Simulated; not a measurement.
# H on Cu(111): change of the work function

Aim: the work function of Cu(111) at several coverages of H (fcc site), and the dipole that each adsorbate carries.

Method: plane-wave DFT, PBE, built-in PAW.

## (1) Set-up

The cell holds 4 atoms: 4 Cu. Its edges and angles: a = 2.553 Å, b = 2.553 Å, c = 24.253 Å, α = 90.0°, β = 90.0°, γ = 60.0°. Vacuum lies along c.

Structure file:

```cif
data_structure
_symmetry_space_group_name_H-M 'P 1'
_symmetry_Int_Tables_number 1
_cell_length_a 2.5527
_cell_length_b 2.5527
_cell_length_c 24.2527
_cell_angle_alpha 90.000
_cell_angle_beta 90.000
_cell_angle_gamma 60.000
_cell_volume 136.86
loop_
_atom_site_label
_atom_site_type_symbol
_atom_site_fract_x
_atom_site_fract_y
_atom_site_fract_z
_atom_site_occupancy
Cu1 Cu 0.00000 0.00000 0.37109 1
Cu2 Cu 0.33333 0.33333 0.45703 1
Cu3 Cu 0.66667 0.66667 0.54297 1
Cu4 Cu 0.00000 0.00000 0.62891 1
```

## (2) The clean slab

The bare slab comes first, as the zero from which every change is counted. The two lowest layers are held at bulk places and the upper ones relax. The dipole correction removes the false field that a one-sided slab makes across the periodic vacuum, so each face gets a flat vacuum level of its own.

input.yaml reads:

```yaml
crystal:
  lattice:
    - [2.5526554801, 0.0, 0.0]
    - [1.27632774, 2.2106644929, 0.0]
    - [0.0, 0.0, 24.2527034153]
  atoms:
    - { symbol: Cu, position: [0.0, 0.0, 0.3710926508] }
    - { symbol: Cu, position: [0.3333333333, 0.3333333333, 0.4570308836] }
    - { symbol: Cu, position: [0.6666666667, 0.6666666667, 0.5429691164] }
    - { symbol: Cu, position: [0.0, 0.0, 0.6289073492] }
kpoints:
  mp_grid: { grid: [12, 12, 1] }
hamiltonian:
  xc: pbe
scf:
  occupations: { method: fermi_dirac, width: 0.1 }
  convergence: { dr2_threshold: 1.0e-08 }
efield:
  axis: 3
  dipole_correction: true
  ramp_position: 0.97
  ramp_width: 0.06
relax:
  f_tol: 0.02
  max_steps: 60
  constraints: [{ sites: [0, 1] }]
output:
  write_potential: true
  write_density: true
  volumetric_format: npy
```

The run is started by

```sh
$ dft run input.yaml --threads 4 --pin off --max-ram 16384MiB --backend cpu --events-out ev --progress --plain --runs-dir out
```

Numbers of over 12 decimals in the logs are rounded to 6 here.

The program printed:

```text
Engine: dft, aarch64-unknown-linux-gnu
Pseudopotentials: kind: paw
Pseudopotential: Cu, paw, valence charge 19, recommended cutoff 420 eV (normal), Cu.paw
Functional definition: PBE
  parameter kappa = 0.804
  parameter beta = 0.066725
  exchange = pbe_x(kappa = kappa, mu = beta*pi^2/3)
  correlation = pbe_c(beta = beta)
Crystal: 4 atoms, lattice volume = 136.860 Å³
Basis set: ecut = 420 eV, 2739 PW (Γ), exchange–correlation on 36×36×360 points (8 copies of the dense FFT grid, shifted against one another)
Bands: 46, of which v1, the nominal top of the filled ones, is band 38 counted from 1 (37 counted from 0)
Symmetry: 6 space group operations
k-points: 19 of 144 (time reversal used)
Non-local potential: Cu, projectors of the file, l = 0: 3, l = 1: 2, l = 2: 3, l = 3: 1
PAW form: soft (Blöchl's): semilocal exchange-correlation on the pseudo side does not see the compensation charge
PAW one-centre angular grid: Cu, 590 points (default); XC on 64 Gauss nodes
Initial density: superposition of atomic densities (neutral atoms: chi_scale 0, normalization atom), corrected by the library's trained network
Initial wavefunctions: pseudopotential atomic-orbital guess
Functional: x = pbe(κ = 0.804, μ = 0.219515), c = pbe(β = 0.066725)
SCF iter   1: F=—  HF=-26499.782585 eV  |F-HF|=—  |Δ(HF+E_count)|=         —  Δρ=1.47e-3  dr2=6.66e-3  ethr=1.77e-3  p=0.000 e·Å  D=5.28e-14 V/Å  ΔV_dip=-0.00 eV  dr2_dipole=2.84e-8  V_vac-E_F(+/−)=4.73/4.73 eV  ⟨swp⟩=8.5  Hψ=3842  notcnv=0  defer=14
efield: sawtooth ramp at fractional position 0.9700 (set: `efield.ramp_position`, or a place that a band, a saddle search or an elastic batch's reference lends), width 0.0600; the density the first Hamiltonian is built on has a dipole p = 0.000 e·Å; the dipole correction subtracts the counter field D = 5.28e-14 V/Å, which shifts the + side's vacuum level by -0.00 eV against the − side's; the planar-averaged density in the ramp window peaks in size at 4.1e-5 e/Å³
preconditioner: auto → LDOS  [insulator: Δε(μ)=0.354 eV  Ē_g=8.430 eV  σ=0.100 eV  W_gap=0.62  n_scr=18 (ndim 8)  ℏωp=21.1 eV  f_vac=0.614  D(μ)=1.13/eV (n_scr^D=8)  ε∞_Penn≈7.2  β→1.0]
SCF iter   2: F=—  HF=-26499.789734 eV  |F-HF|=—  |Δ(HF+E_count)|=   7.15e-3  Δρ=2.64e-3  dr2=1.12e-2  ethr=8.77e-6  p=0.000 e·Å  D=7.48e-6 V/Å  ΔV_dip=-0.00 eV  dr2_dipole=6.76e-8  V_vac-E_F(+/−)=4.82/4.82 eV  ⟨swp⟩=2.9  Hψ=2151  notcnv=0  defer=27
SCF iter   3: F=—  HF=-26499.788157 eV  |F-HF|=—  |Δ(HF+E_count)|=   1.58e-3  Δρ=2.15e-3  dr2=3.58e-3  ethr=8.77e-6  p=-0.000 e·Å  D=-6.61e-6 V/Å  ΔV_dip=0.00 eV  dr2_dipole=3.88e-9  V_vac-E_F(+/−)=4.78/4.78 eV  ⟨swp⟩=2.1  Hψ=1535  notcnv=0  defer=27
SCF iter   4: F=—  HF=-26499.787339 eV  |F-HF|=—  |Δ(HF+E_count)|=   8.18e-4  Δρ=2.43e-4  dr2=1.31e-4  ethr=4.72e-6  p=-0.000 e·Å  D=-1.37e-6 V/Å  ΔV_dip=0.00 eV  dr2_dipole=1.46e-9  V_vac-E_F(+/−)=4.77/4.77 eV  ⟨swp⟩=2.0  Hψ=1282  notcnv=0  defer=27
SCF iter   5: F=—  HF=-26499.787325 eV  |F-HF|=—  |Δ(HF+E_count)|=   1.44e-5  Δρ=1.75e-4  dr2=3.18e-5  ethr=1.73e-7  p=-0.000 e·Å  D=-7.33e-8 V/Å  ΔV_dip=0.00 eV  dr2_dipole=8.30e-13  V_vac-E_F(+/−)=4.78/4.78 eV  ⟨swp⟩=2.1  Hψ=1339  notcnv=0  defer=27
SCF iter   6: F=—  HF=-26499.787338 eV  |F-HF|=—  |Δ(HF+E_count)|=   1.32e-5  Δρ=1.60e-4  dr2=2.49e-5  ethr=4.18e-8  p=0.000 e·Å  D=1.04e-7 V/Å  ΔV_dip=-0.00 eV  dr2_dipole=1.87e-12  V_vac-E_F(+/−)=4.78/4.78 eV  ⟨swp⟩=2.3  Hψ=1426  notcnv=0  defer=27
SCF iter   7: F=—  HF=-26499.787336 eV  |F-HF|=—  |Δ(HF+E_count)|=   1.60e-6  Δρ=5.82e-5  dr2=3.29e-6  ethr=3.27e-8  p=0.000 e·Å  D=4.69e-8 V/Å  ΔV_dip=-0.00 eV  dr2_dipole=3.96e-12  V_vac-E_F(+/−)=4.78/4.78 eV  ⟨swp⟩=2.3  Hψ=1131  notcnv=0  defer=27
SCF iter   8: F=—  HF=-26499.787328 eV  |F-HF|=—  |Δ(HF+E_count)|=   7.87e-6  Δρ=1.25e-5  dr2=1.97e-7  ethr=4.33e-9  p=-0.000 e·Å  D=-1.05e-8 V/Å  ΔV_dip=0.00 eV  dr2_dipole=2.53e-13  V_vac-E_F(+/−)=4.78/4.78 eV  ⟨swp⟩=2.1  Hψ=1227  notcnv=0  defer=27
SCF iter   9: F=-26499.787329 eV  HF=-26499.787329 eV  |F-HF|=4.33e-9  |Δ(HF+E_count)|=   1.91e-7  Δρ=2.15e-6  dr2=4.92e-9  ethr=1.32e-11  p=0.000 e·Å  D=1.18e-7 V/Å  ΔV_dip=-0.00 eV  dr2_dipole=2.32e-12  V_vac-E_F(+/−)=4.79/4.79 eV  ⟨swp⟩=8.4  Hψ=6816  notcnv=0
SCF 1 converged in 9 iterations: F = -26499.787329 eV  dr2 = 4.92e-9
  greatest PAW one-centre occupation: 1.000 electrons in one spin orbital (limit 2), on the Cu atom at site 3 (counted from 0), in its partial waves of l = 0
relax step   1: F+E_penalty+E_count = -26499.78732861 eV  Δ(F+E_penalty+E_count) = +0.000e0 eV  max|allowed force component| = 1.263e-2 eV/Å  Δτ_max = 0.0000 Å  (9 SCF iters, accepted)
NSCF: frozen V_eff on 19 k-points
the band table was solved once a step of the walk had ended and its energy, with any forces and stress, was formed, with the checks that follow a solve (4565 applications of the Hamiltonian). They found nothing against the state; the energy, forces and stress were not computed again (output.eigenvalues in the input reference)
WARN: The input density's exchange-correlation potential varies sharply where the density is thin. Do not read a vacuum level from v_tot or v_xc, or from such a field of the output density. On a cell that repeats whose density bears no net charge and no dipole along the vacuum's axis use v_es (v_loc + v_h of the components); under efield.dipole_correction with no amplitude use v_es + v_field, which holds any external [...]
SCF converged after 9 iterations
Free energy (F): -26499.787329 eV
Harris-Foulkes:  -26499.787329 eV  (|F-HF|=4.33e-9)
Internal energy: -26499.748950 eV  (E = F + TS)
E sigma→0 (E₀):  -26499.768139 eV
Entropy (-TS):   -0.038378 eV (-9.595 meV/atom)
Fermi energy:    2.702448 eV
Dipole field:    D = -0.000002 V/Å  (p = -0.000002 e·Å, saw-weighted, corrected)
Work function:   Φ+ = 4.7859 eV   Φ− = 4.7858 eV
Levels:          The Fermi level and band energies are counted from a zero that moves with the ramp; work functions are not
--- Per-component energies (eV) ---
  E_band       = -2495.104486
  E_kinetic    = 1198.592196
  E_local      = -181627.940614  (includes V_loc(G=0)·N_el)
  E_nonlocal   = 1563.718189
  E_hartree    = 89322.477505
  E_xc         = -355.976173
  E_vxc        = -459.154347  (∫ρ·V_xc dr)
  E_paw        = -6655.772123  (= ΣΔE_a)
  E_vpaw       = -1815.295434  (= ΣTr[D̂ρ^β])
  E_aug_tail   = 0.001085  (compensation charges beyond the density's cutoff)
  E_efield     = 0.000000  (sawtooth field / dipole correction)
  E_vefield    = 0.000000  (∫n·V_field dr)
  E_ewald      = 70055.150985
  E_smearing   = -0.038378  (= −TS)
  E_closure    = -0.000000  (closes the sum)
  Σ components = -26499.787329   (vs F -26499.787329, Δ=0.00e0)
--- Forces (eV/Å), atoms counted from 1 ---
  atom   1  Cu     0.00000000     0.00000000     0.01262881
  atom   2  Cu     0.00000000     0.00000000     0.00864269
  atom   3  Cu    -0.00000000     0.00000000    -0.00864295
  atom   4  Cu     0.00000000    -0.00000000    -0.01263010
  max |Σ_I F_I| component: 1.56e-6 eV/Å
--- Band table (eV; the first three rows and the last of 19) ---
  k-point 0: bands = [... 34 lower, 0.7015, 0.9883, 0.9883, 1.1278, 1.1278, 1.4792, 2.4508, 6.9317, ... 4 higher]
  k-point 1: bands = [... 34 lower, 0.7069, 0.7722, 0.9591, 0.9858, 1.1309, 1.9111, 3.0010, 7.1104, ... 4 higher]
  k-point 2: bands = [... 34 lower, 0.6428, 0.7099, 0.9780, 1.1384, 1.2113, 2.6414, 4.1277, 7.6456, ... 4 higher]
  k-point 18: bands = [... 34 lower, 1.0442, 1.0505, 6.1270, 6.3749, 6.3749, 7.1516, 7.1516, 7.9011, ... 4 higher]
--- Relaxed structure (1 steps of the walk, 1 accepted, 0 SCFs on fresh bases) ---
  F+E_penalty+E_count = -26499.78732861 eV   max|allowed force component| = 1.263e-2 eV/Å
  atoms:
    - { symbol: Cu, position: [0.0, 0.0, 0.3710926508] }
    - { symbol: Cu, position: [0.333333, 0.333333, 0.4570308836] }
    - { symbol: Cu, position: [0.666667, 0.666667, 0.5429691164] }
    - { symbol: Cu, position: [0.0, 0.0, 0.6289073492] }
```

It took 3.5 s on 4 threads of Arm Neoverse V2, shared host; peak memory 0.47 GiB.

Hardly anything moved in the relaxation; the energy changed by under 0.2 meV an atom.

This step gave:

| Item | Value |
| --- | --- |
| energy at zero smearing | -26499.7681 eV |
| work function, upper face | 4.786 eV |
| dipole along the normal | -1.78e-6 e·Å |

Running mean over 2.084 Å of the planar mean; the ramp of the sawtooth is left out. The electron's electrostatic potential energy less the Fermi level by z:

```csv
z (Å),electron's electrostatic potential energy less the Fermi level (eV)
3.0,4.79
3.5,4.79
4.0,4.79
4.5,4.78
5.0,4.78
5.5,4.77
6.0,4.73
6.5,4.60
7.0,4.11
7.5,2.00
8.0,-2.75
8.5,-7.12
9.0,-8.54
9.5,-8.74
10.0,-8.78
10.5,-8.81
11.0,-8.83
11.5,-8.82
12.0,-8.81
12.5,-8.81
13.0,-8.82
13.5,-8.82
14.0,-8.79
14.5,-8.76
15.0,-8.69
15.5,-8.16
16.0,-5.25
16.5,-0.203
17.0,3.41
17.5,4.43
18.0,4.68
18.5,4.76
19.0,4.78
19.5,4.78
20.0,4.79
20.5,4.79
21.0,4.79
```

The work function of the upper face is 4.79 eV.

[end of part 1 of 4]

[Logs are printed without paths, hosts, clocks, repeated set-up lines and the standing remarks that a program may print on its own settings, such as how far it seeks lower states.]

[Hosts, paths, dates, database ids (printed as entryN), source tags and the programs' standing remarks are cut or masked in the printed files.]

[Maps of the electrostatic potential energy from the program leave out the sawtooth potential of an applied field or a dipole correction, so their vacuum need not be flat; planar profiles and work functions include it.]
